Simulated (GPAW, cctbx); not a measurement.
## Bonding in (NaF)3(ZrC)3 as X-rays see it

Question: by how much does bonding change the X-ray structure factors of (NaF)3(ZrC)3, and what does a routine refinement make of it?

The cell is a (NaF)3(ZrC)3 superlattice along [001] of the rock-salt type, started at the mean lattice constant and relaxed freely, with no substrate. All numbers below are calculated.

### 1. Relax the structure

The density hangs on the geometry, so cell and atoms are relaxed first, with the symmetry held. The cutoff is set higher than for the density because stress converges slowly with plane waves.

Settings: GPAW 26.7.0, PBE, 900 eV, 7×7×2 k-points (along the axes of the calculation cell), Fermi–Dirac width 0.1 eV, BFGS to 0.03 eV/Å.

```text
cell
1.0
     3.326937405    0.000000000    0.000000000
     0.000000000    3.326937405    0.000000000
     0.000000000    0.000000000   14.115000000
Na F Zr C
3 3 3 3
Direct
0.000000000 0.000000000 0.833333333
0.500000000 0.500000000 0.000000000
0.000000000 0.000000000 0.166666667
0.500000000 0.500000000 0.833333333
0.000000000 0.000000000 0.000000000
0.500000000 0.500000000 0.166666667
0.500000000 0.500000000 0.333333333
0.000000000 0.000000000 0.500000000
0.500000000 0.500000000 0.666666667
0.000000000 0.000000000 0.333333333
0.500000000 0.500000000 0.500000000
0.000000000 0.000000000 0.666666667
```

```console
$ OMP_NUM_THREADS=1 mpirun -n 4 gpaw python run.py > gpaw.log
```

```text
BFGS:    0      -79.230007        1.067974
BFGS:    1      -79.273275        0.815617
BFGS:    2      -79.365836        0.353141
BFGS:    3      -79.373269        0.264858
...
BFGS:   17      -79.414132        0.051464
BFGS:   18      -79.414668        0.030816
BFGS:   19      -79.414895        0.021382
cell  3.3011 3.3011 14.3804  90.00 90.00 90.00
volume 156.709 A^3, largest force 0.008 eV/A, largest stress 0.26 GPa
```

After 19 steps the volume has changed by +0.3 % and the energy by -0.185 eV; the largest stress left is 0.26 GPa. It took 17 min on 4 cores of Arm Neoverse V2 (shared host), peak memory 2.1 GiB.

Relaxed structure: P4/mmm (no. 123), a = 3.3011 Å, b = 3.3011 Å, c = 14.3804 Å, α = 90.00°, β = 90.00°, γ = 90.00°.

```
atom  mult.    x    y       z
 Zr1      2  1/2  1/2  0.3401
 Zr2      1    0    0     1/2
 Na1      2    0    0  0.8379
 Na2      1  1/2  1/2       0
  F1      2  1/2  1/2  0.8355
  F2      1    0    0       0
  C1      2    0    0  0.3381
  C2      1  1/2  1/2     1/2
```

### 2. The all-electron density

X-rays see the whole electron density, so the PAW density is rebuilt with its core regions. Subtracting spherical free atoms from the same code cancels the cores and leaves the deformation density Δρ, the part due to bonding.

Settings: PBE, 550 eV, 8×8×2 k-points (along the axes of the calculation cell), Fermi–Dirac width 0.1 eV; primitive cell of 12 atoms.

```console
$ OMP_NUM_THREADS=1 mpirun -n 4 gpaw python run.py > gpaw.log
```

```text
|iter:   1|       0s |  -86.806807 | +0.14 |       |
|iter:   2|       4s |  -84.342048 | -0.82 | -0.92 |
|iter:   3|       7s |  -79.015428 | +0.06 | -0.98 |
...
|iter:  10|      31s |  -79.049883c| -6.08 | -3.92 |
|iter:  11|      35s |  -79.049885c| -6.78 | -4.24c|
|iter:  12|      38s |  -79.049885c| -7.57c| -4.92c|
```

```text
grid (36, 36, 160)  electrons 198.000  moved by bonding 2.814 e
deformation density beyond 0.5 A of the nuclei: max 0.160, min -0.129 e/A^3
atom        x       y       z   Voronoi charge  moment
Zr1    0.5000  0.5000  0.3401      0.428       0.00
Zr2    0.0000  0.0000  0.5000      0.462       0.00
Zr3    0.5000  0.5000  0.6599      0.428       0.00
Na4    0.0000  0.0000  0.8379      0.293       0.00
Na5    0.5000  0.5000  0.0000      0.298       0.00
Na6    0.0000  0.0000  0.1621      0.293       0.00
F 7    0.5000  0.5000  0.8355     -0.192       0.00
F 8    0.0000  0.0000  0.0000     -0.300       0.00
F 9    0.5000  0.5000  0.1645     -0.192       0.00
C 10   0.0000  0.0000  0.3380     -0.519       0.00
C 11   0.5000  0.5000  0.5000     -0.481       0.00
C 12   0.0000  0.0000  0.6620     -0.519       0.00
mean inner potential of superposed free atoms 19.097 V
total magnetic moment 0.000 muB
```

Deformation density in a plane through the shortest contact of the Zr atom at the origin, in 0.01 e/Å³ (clipped at ±99); x from -1.6 to 3.9 Å, y from 2.4 down to -2.4 Å:

```text
 -2   2   4  -1   .   .   6   7   2   3   .   .   2   3   6   8
 -1   2   5   4   .   .   8   6  -1  -3   .   .  -5  -2   4   8
 -2   0   4   8  11  10   7   2  -4  -7   0   2  -6  -5   0   6
 -2  -2   0   3   7   5   1  -1  -2  -1   3   3   0  -2  -2   0
 -2  -5  -6  -3   3   1  -6  -3   2   6   9   9   7   3  -2  -6
  1  -5  -4  -1   .  -2 -10  -3   7  10   6   .   9   9   0  -9
  4  -3   3  11   .   . -12   0  11  12   .   .  10  12   3  -9
  1  -5  -4  -1   .  -2 -10  -3   7  10   6   .   9   9   0  -9
 -2  -5  -6  -3   3   1  -6  -3   2   6   9   9   7   3  -2  -6
 -2  -2   0   3   7   5   1  -1  -2  -1   3   3   0  -2  -2   0
 -2   0   4   8  11  10   7   2  -4  -7   0   2  -6  -5   0   6
 -1   2   5   4   .   .   8   6  -1  -3   .   .  -5  -2   4   8
 -2   2   4  -1   .   .   6   7   2   3   .   .   2   3   6   8
```

Atoms in or within 0.15 Å of the plane: Zr (0.0, 0.0), Zr (2.3, 2.3), Zr (2.3, -2.3), C (0.0, 2.3), C (0.0, -2.3), C (2.3, 0.0) Å. Dots mark points within about 0.45 Å of a nucleus; large values next to them are atomic features.

C gains most (-0.51 e) and Zr loses most (+0.44 e), in averages over each element's sites, which isn't the order of electronegativity: valence and coordination count too, and Voronoi cells cut space at the midplane whatever the atoms' sizes. Such charges fall far short of formal ones, since overlapping free atoms already put density on their neighbours. Along the shortest contact from the Zr atom at the map's origin, Zr–C at 2.30 Å, Δρ is +0.06 e/Å³ at the midpoint and highest, +0.13, 1.58 Å from Zr (points within 0.5 Å of a nucleus left out): little sits at the middle, as in a polar contact, whose build-up shifts to the more electronegative atom. At the midpoints of other shortest contacts it is -0.01 (Na–F, 2.33 Å), -0.03 (Zr–F, 2.52 Å), +0.02 (Na–C, 2.53 Å) and -0.02 (Zr–Zr, 3.28 Å) e/Å³. Point values carry grid noise of about 0.01 e/Å³. The run needed 12 iterations, 50 s.

### 3. From the density to structure factors

The Fourier components of Δρ, added to those of the free atoms, give the static X-ray structure factors; the Mott–Bethe relation turns them into the Fourier components V of the potential that fast electrons feel.

```text
static structure factors of the conventional cell: F in electrons, V (Mott-Bethe) in volts
   h  k  l      d  |F| table  |F| free   |F| DFT   change   |V| free  |V| DFT  change %
   0  0  1 14.3804    53.648    53.691    53.859    0.168     4.743    3.726    -21.4
   0  0  2  7.1902     7.752     7.754     7.824    0.070     0.672    0.566    -15.7
   0  0  3  4.7935    22.692    22.734    23.043    0.309     1.788    1.580    -11.6
   0  0  4  3.5951    12.926    12.929    13.196    0.268     0.891    0.790    -11.4
   1  0  0  3.3011    27.908    27.902    27.653   -0.249     1.306    1.386      6.1
   1  0  1  3.2174     2.491     2.493     2.500    0.007     0.136    0.134     -1.5
   1  0  2  3.0000    50.705    50.667    50.390   -0.276     2.262    2.335      3.2
   0  0  5  2.8761    30.658    30.773    30.838    0.064     1.922    1.907     -0.8
   1  0  3  2.7188    89.135    89.163    87.290   -1.873     3.927    4.332     10.3
   1  0  4  2.4315    59.004    58.910    58.817   -0.093     2.388    2.404      0.7
   0  0  6  2.3967   145.192   144.881   146.468    1.586     8.392    8.125     -3.2
   1  1  0  2.3342   146.106   145.785   146.907    1.122     8.321    8.143     -2.1
   1  1  1  2.3041    40.705    40.814    40.629   -0.186     2.121    2.150      1.4
   1  1  2  2.2202     6.004     5.994     6.131    0.138     0.318    0.298     -6.2
```

The largest X-ray change is -1.87 e on 103, 2.1 % of |F|. For electrons V goes as (Z − F)/g², so a change of F counts against Z − F, which is small at low angle and wherever the atoms' terms cancel: |V| of 001 moves by -21.4 % (4.74 to 3.73 V) against +0.3 % in |F|. The last three rows still change by up to 1.12 e; the table stops while the angles are still low. The tabulated Hartree–Fock atoms differ from the free DFT atoms by up to 0.32 e, so the choice of reference atom matters too.

### 4. What a spherical-atom refinement makes of it

Routine crystallography fits spherical atoms. To see the bias, intensities are simulated from tabulated atoms plus the DFT change ΔF, so that bonding alone can misfit (5320 reflections of the full sphere, merged to the counts below, to 0.5 Å, 1.5 % proportional noise plus counting noise, assumed isotropic U as listed, Δρ smeared by the mean U) and refined with cctbx over different ranges.

| range | data | R1 | GooF | U Zr1 (true 0.0052) | U Zr2 (true 0.0052) | U Na1 (true 0.0078) | U Na2 (true 0.0078) | largest shift (Å) | Δρ max, min (e/Å³) |
| --- | --- | --- | --- | --- | --- | --- | --- | --- | --- |
| all data | 481 | 0.0049 | 0.97 | 0.0052 | 0.0052 | 0.0077 | 0.0076 | 0.0006 | 0.26, -0.20 |
| low resolution, d > 0.84 | 122 | 0.0054 | 1.24 | 0.0051 | 0.0051 | 0.0074 | 0.0076 | 0.0027 | 0.25, -0.16 |
| high order, d < 0.75 | 312 | 0.0048 | 0.89 | 0.0052 | 0.0052 | 0.0077 | 0.0076 | 0.0012 | 0.19, -0.24 |
| occupancies free, d > 0.7 | 199 | 0.0045 | 1.06 | 0.0052 | 0.0052 | 0.0076 | 0.0074 | 0.0013 | 0.17, -0.14 |

With all data GooF is 0.97, so at this noise the bonding hardly shows; the top residual peak, near noise level, lies 0.47 Å from F and 1.86 Å from Na. No U is off by more than 3 s.u. at low resolution. With Zr1 held at 1 and the scale free, the other occupancies refine to Zr2 0.999(0.001), Na1 1.001(0.004), Na2 0.998(0.005) and F1 1.016(0.006), within three s.u. of full.

### 5. Answer

Bonding moves 2.81 e in the primitive cell of (NaF)3(ZrC)3 and changes the structure factors of the conventional cell in the table above by at most 1.87 e (103, 2.1 %), and among reflections above 2 % of the strongest by up to 2.3 % (112). The shortest bond, Zr–C, has Δρ = +0.06 e/Å³ at its midpoint, low for a shared bond; with the charge transfer this is a polar contact. With all data GooF is 0.97, so at this noise the bonding hardly shows. Limits: static density, frozen cores, no spin–orbit coupling.

[Outputs are excerpts: Python notices, other lines and further rows are left out; steps that failed or that the build refused (PBEsol, TPSS) are not shown.]

[Logs are printed without paths, hosts, clocks, repeated set-up lines and the standing remarks that a program may print on its own settings, such as how far it seeks lower states.]
